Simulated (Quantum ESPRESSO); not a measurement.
# BN (3C polytype, cell built by hand): band edges, effective masses and transport

Wanted: the gap, valleys, effective masses and constant-relaxation-time transport of BN (3C polytype, cell built by hand).

Method: DFT PBEsol, scalar-relativistic, plane waves, GBRV ultrasoft pseudopotentials, in Quantum ESPRESSO 7.5.

This is a report of a sequence of runs, with most program output left out.

### 1. Starting point

The structure is cubic, space group F-43m (No. 216). The conventional cell has a = 3.606 Å, b = 3.606 Å, c = 3.606 Å, α = 90.00°, β = 90.00°, γ = 90.00°. Nearest to B lie 4 N at 1.56 Å. Nearest to N lie 4 B at 1.56 Å. Farther neighbours and most contacts between anions are not listed.

### 2. A first look on a coarse mesh

A coarse mesh with broad smearing shows cheaply whether there is a gap and how far the cell is from rest. The later settings follow from it.

File probe.in:

```
 &control
    calculation='scf',
    prefix='x',
    outdir='./tmp',
    pseudo_dir='./pseudo',
    tprnfor=.true.,
    tstress=.true.,
    verbosity='high',
 /
 &system
    ibrav=0,
    nat=2,
    ntyp=2,
    ecutwfc=45.0,
    ecutrho=270.0,
    occupations='smearing',
    smearing='gaussian',
    degauss=0.01,
 /
 &electrons
    conv_thr=1.0d-07,
    mixing_beta=0.7,
    electron_maxstep=100,
 /
ATOMIC_SPECIES
 B      10.8100  B.upf
 N      14.0070  N.upf
CELL_PARAMETERS angstrom
     0.000000000    1.803122000    1.803122000
     1.803122000    0.000000000    1.803122000
     1.803122000    1.803122000    0.000000000
ATOMIC_POSITIONS crystal
 B      0.000000000   0.000000000   0.000000000
 N      0.750000000   0.750000000   0.750000000
K_POINTS automatic
 8 8 8 0 0 0
```

The run is started by

```sh
$ OMP_NUM_THREADS=1 mpirun -n 4 pw.x -nk 4 -in probe.in > probe.out
```

Elapsed: 2.8 s, on 4 MPI ranks of Intel Xeon at 2.70GHz, shared host; peak memory 0.08 GiB; 8.6 s of CPU time.

A gap read on the k-mesh alone can miss the band edges.

Numbers from this step:

- free energy: -362.5658 eV
- energy per atom: -181.2829 eV
- volume per atom: 5.862 Å³
- pressure: 0.3900 GPa
- gap on the ground-state mesh: 4.292 eV

The cell starts near rest (0.4 GPa), and the mesh shows a gap of 4.29 eV.

### 3. Relaxing the structure

Band edges move by tens of meV for each per cent of volume, so cell and ions are relaxed before anything is read from the bands.

File relax.in:

```
 &control
    calculation='vc-relax',
    prefix='x',
    outdir='./tmp',
    pseudo_dir='./pseudo',
    tprnfor=.true.,
    tstress=.true.,
    forc_conv_thr=2.0d-05,
    etot_conv_thr=1.0d-07,
    nstep=40,
 /
 &system
    ibrav=0,
    nat=2,
    ntyp=2,
    ecutwfc=45.0,
    ecutrho=270.0,
    occupations='fixed',
    nbnd=6,
 /
 &electrons
    conv_thr=1.0d-11,
    mixing_beta=0.7,
    electron_maxstep=100,
 /
 &ions
 /
 &cell
    press_conv_thr=0.1,
 /
ATOMIC_SPECIES
 B      10.8100  B.upf
 N      14.0070  N.upf
CELL_PARAMETERS angstrom
     0.000000000    1.803122000    1.803122000
     1.803122000    0.000000000    1.803122000
     1.803122000    1.803122000    0.000000000
ATOMIC_POSITIONS crystal
 B      0.000000000   0.000000000   0.000000000
 N      0.750000000   0.750000000   0.750000000
K_POINTS automatic
 10 10 10 0 0 0
```

The run is started by

```sh
$ OMP_NUM_THREADS=1 mpirun -n 4 pw.x -nk 4 -in relax.in > relax.out
```

Elapsed: 8.3 s, on 4 MPI ranks; peak memory 0.08 GiB; 31 s of CPU time.

Little changed from the start: no atom moved by 0.005 Å and no cell edge by 0.1 %.

Numbers from this step:

```
free energy                  : -362.5661 eV
energy per atom              : -181.2831 eV
volume per atom              : 5.868 Å³
pressure                     : 0.001 GPa
gap on the ground-state mesh : 4.291 eV
```

### 4. Ground state

The self-consistent density of the unstrained cell, on which its band runs build.

File scf.in:

```
 &control
    calculation='scf',
    prefix='x',
    outdir='./tmp',
    pseudo_dir='./pseudo',
    tprnfor=.true.,
    tstress=.true.,
 /
 &system
    ibrav=0,
    nat=2,
    ntyp=2,
    ecutwfc=45.0,
    ecutrho=270.0,
    occupations='fixed',
    nbnd=6,
 /
 &electrons
    conv_thr=1.0d-12,
    mixing_beta=0.7,
    electron_maxstep=100,
 /
ATOMIC_SPECIES
 B      10.8100  B.upf
 N      14.0070  N.upf
CELL_PARAMETERS angstrom
     0.000000000    1.803708681    1.803708681
     1.803708681    0.000000000    1.803708681
     1.803708681    1.803708681    0.000000000
ATOMIC_POSITIONS crystal
 B      0.000000000   0.000000000   0.000000000
 N      0.750000000   0.750000000   0.750000000
K_POINTS automatic
 10 10 10 0 0 0
```

The run is started by

```sh
$ OMP_NUM_THREADS=1 mpirun -n 4 pw.x -nk 4 -in scf.in > scf.out
```

Elapsed: 3.5 s, on 4 MPI ranks; peak memory 0.08 GiB; 12 s of CPU time.

At this level the gap is 4.29 eV on the k-mesh of the self-consistent run, which can miss the band edges.

### 5. Band mesh and path

Transport needs the bands over the whole zone. They are solved at fixed density on 18×18×18 points, with empty bands.

File nscf.in:

```
 &control
  verbosity = 'high'
    calculation='nscf',
    prefix='x',
    outdir='./tmp',
    pseudo_dir='./pseudo',
 /
 &system
  nbnd = 12
    ibrav=0,
    nat=2,
    ntyp=2,
    ecutwfc=45.0,
    ecutrho=270.0,
    occupations='fixed',
 /
 &electrons
  diago_full_acc = .true.
  diago_thr_init = 1.0d-9
    conv_thr=1.0d-12,
    mixing_beta=0.7,
    electron_maxstep=100,
 /
ATOMIC_SPECIES
 B      10.8100  B.upf
 N      14.0070  N.upf
CELL_PARAMETERS angstrom
     0.000000000    1.803708681    1.803708681
     1.803708681    0.000000000    1.803708681
     1.803708681    1.803708681    0.000000000
ATOMIC_POSITIONS crystal
 B      0.000000000   0.000000000   0.000000000
 N      0.750000000   0.750000000   0.750000000
K_POINTS automatic
 18 18 18 0 0 0
```

The run is started by

```sh
$ OMP_NUM_THREADS=1 mpirun -n 4 pw.x -nk 4 -in nscf.in > nscf.out
```

Run time: 4.8 s. Hardware: 4 MPI ranks; peak memory 0.08 GiB; 18 s of CPU time.

This step gave:

| Item | Value |
| --- | --- |
| gap on the band mesh | 4.291 eV |

### 6. Bands along a path

Eigenvalues along a path through the zone show the dispersion between the points of the mesh.

A path through the symmetry points, for the eye.

bands.in, as its differences from nscf.in of step 5:

```diff
@@ -2,3 +2,3 @@
   verbosity = 'high'
-    calculation='nscf',
+    calculation='bands',
     prefix='x',
@@ -33,3 +33,12 @@
  N      0.750000000   0.750000000   0.750000000
-K_POINTS automatic
- 18 18 18 0 0 0
+K_POINTS crystal
+ 50
+   0.000000000  0.000000000  0.000000000 1
+  -0.062500000 -0.062500000  0.000000000 1
+  -0.125000000 -0.125000000  0.000000000 1
+  -0.187500000 -0.187500000  0.000000000 1
+  -0.250000000 -0.250000000  0.000000000 1
+  -0.312500000 -0.312500000  0.000000000 1
+  -0.375000000 -0.375000000  0.000000000 1
+  -0.437500000 -0.437500000  0.000000000 1
+      [... 42 more points cut here ...]
```

The run is started by

```sh
$ OMP_NUM_THREADS=1 mpirun -n 4 pw.x -nk 4 -in bands.in > bands.out
```

It took 2.5 s on 4 MPI ranks; peak memory 0.08 GiB.

The electronic bands at the labelled points (eV, zero at the Fermi or highest occupied level of the dense run; v1 is the highest filled band, c1 the lowest empty one):

```
    point      v3     v2     v1     c1     c2     c3
        Γ    0.00   0.00   0.00   8.80   8.80   8.80
  halfway   -3.99  -3.06  -3.06   6.71  11.49  13.47
        X   -9.01  -4.97  -4.97   4.29   9.13  18.00
  halfway   -8.79  -6.06  -4.76   5.26  10.08  17.40
        U   -8.20  -7.81  -4.13   6.77  12.83  15.87
jump to K   -8.20  -7.81  -4.13   6.77  12.83  15.87
  halfway   -5.80  -3.98  -1.13  10.64  10.70  11.16
        Γ    0.00   0.00   0.00   8.80   8.80   8.80
  halfway   -5.54  -1.14  -1.14   9.66  10.33  10.33
        L  -10.84  -1.96  -1.96  10.19  10.66  10.66
  halfway   -9.83  -4.88  -3.50   9.47  11.18  14.44
        W   -7.63  -7.10  -6.63   9.47  13.36  14.37
  halfway   -8.59  -5.87  -5.79   6.38  10.81  16.30
        X   -9.01  -4.97  -4.97   4.29   9.13  18.00
```

On this path the gap is indirect, 4.29 eV, with the valence top at Γ and the conduction bottom at X. The least direct gap is 8.80 eV.

### 7. Curvature at the band edges

The curvature is taken from levels at small steps around each extremum, in 13 directions and at two step lengths.

Changes to bands.in since step 6:

```diff
@@ -34,11 +34,11 @@
 K_POINTS crystal
- 50
-   0.000000000  0.000000000  0.000000000 1
-  -0.062500000 -0.062500000  0.000000000 1
-  -0.125000000 -0.125000000  0.000000000 1
-  -0.187500000 -0.187500000  0.000000000 1
-  -0.250000000 -0.250000000  0.000000000 1
-  -0.312500000 -0.312500000  0.000000000 1
-  -0.375000000 -0.375000000  0.000000000 1
-  -0.437500000 -0.437500000  0.000000000 1
-      [... 42 more points cut here ...]
+ 106
+   0.000000000 -0.500000000 -0.500000000 1
+   0.000000000 -0.488517234 -0.488517234 1
+   0.011482766 -0.500000000 -0.488517234 1
+   0.011482766 -0.488517234 -0.500000000 1
+   0.008119542 -0.491880458 -0.483760916 1
+  -0.008119542 -0.491880458 -0.500000000 1
+   0.008119542 -0.483760916 -0.491880458 1
+  -0.008119542 -0.500000000 -0.491880458 1
+      [... 98 more points cut here ...]
```

Wall time 4.4 s (4 MPI ranks); peak memory 0.08 GiB; 16 s of CPU time.

Numbers from this step:

```yaml
gap: 4.291 eV
least_direct_gap_at_the_extrema: 8.800 eV
```

Principal masses from central differences at 0.008 and 0.03 1/Å; none where several bands meet, where no mass tensor could be fitted or where the gap at the point is too small for a parabola; 0.04 and 0.08 1/Å away from Γ, extrapolated to zero step, since the plane-wave count jumps with k. Band extrema:

```
      band  point  k1    k2    k3  valleys in the zone  degeneracy  E - E_VBM (eV)  direct gap there (eV)  m1 (m_e)  m2 (m_e)  m3 (m_e)  DOS mass of one valley (m_e)  conductivity mass (m_e)  non-parabolicity (1/eV)
conduction      X   0  -0.5  -0.5                    3           1           4.291                  9.264     0.295     0.295     0.894                         0.427                    0.379                        -
   valence      Γ   0     0     0                    1           3               0                    8.8         -         -         -                             -                        -                        -
```

Cartesian directions of the cell. Directional masses, by row:

| band | point | branch from the edge | offset from the edge (eV) | m along 100 (m_e) | m along 010 (m_e) | m along 001 (m_e) | m along 110 (m_e) | m along 101 (m_e) | m along 011 (m_e) | m along 111 (m_e) |
| --- | --- | --- | --- | --- | --- | --- | --- | --- | --- | --- |
| conduction | X | 1 | 0 | 0.893 | 0.295 | 0.295 | 0.443 | 0.443 | 0.295 | 0.379 |
| valence | Γ | 1 | 0 | 0.52 | 0.52 | 0.52 | 4 | 4 | 4 | 1.24 |
| valence | Γ | 2 | 0 | 0.52 | 0.52 | 0.52 | 0.52 | 0.52 | 0.52 | 1.24 |
| valence | Γ | 3 | 0 | 0.51 | 0.51 | 0.51 | 0.275 | 0.275 | 0.275 | 0.238 |

The band alignment (eV, zero at the valence-band maximum):

|  | energy (eV) |
| --- | --- |
| conduction X | 4.29 |
| valence Γ | 0.00 |
| valence Γ | 0.00 |
| valence Γ | 0.00 |

The refined gap is 4.291 eV, within a few meV of the value on the ground-state mesh. The valence top is threefold here, which spin–orbit coupling would split.

(Part 1 of 2 ends here.)

[Launcher and loader lines and one remark on files are left out of these logs.]

[Logs are printed without paths, hosts, clocks, repeated set-up lines and the standing remarks that a program may print on its own settings, such as how far it seeks lower states.]

[Hosts, paths, dates, database ids (printed as entryN), source tags and the programs' standing remarks are cut or masked in the printed files.]
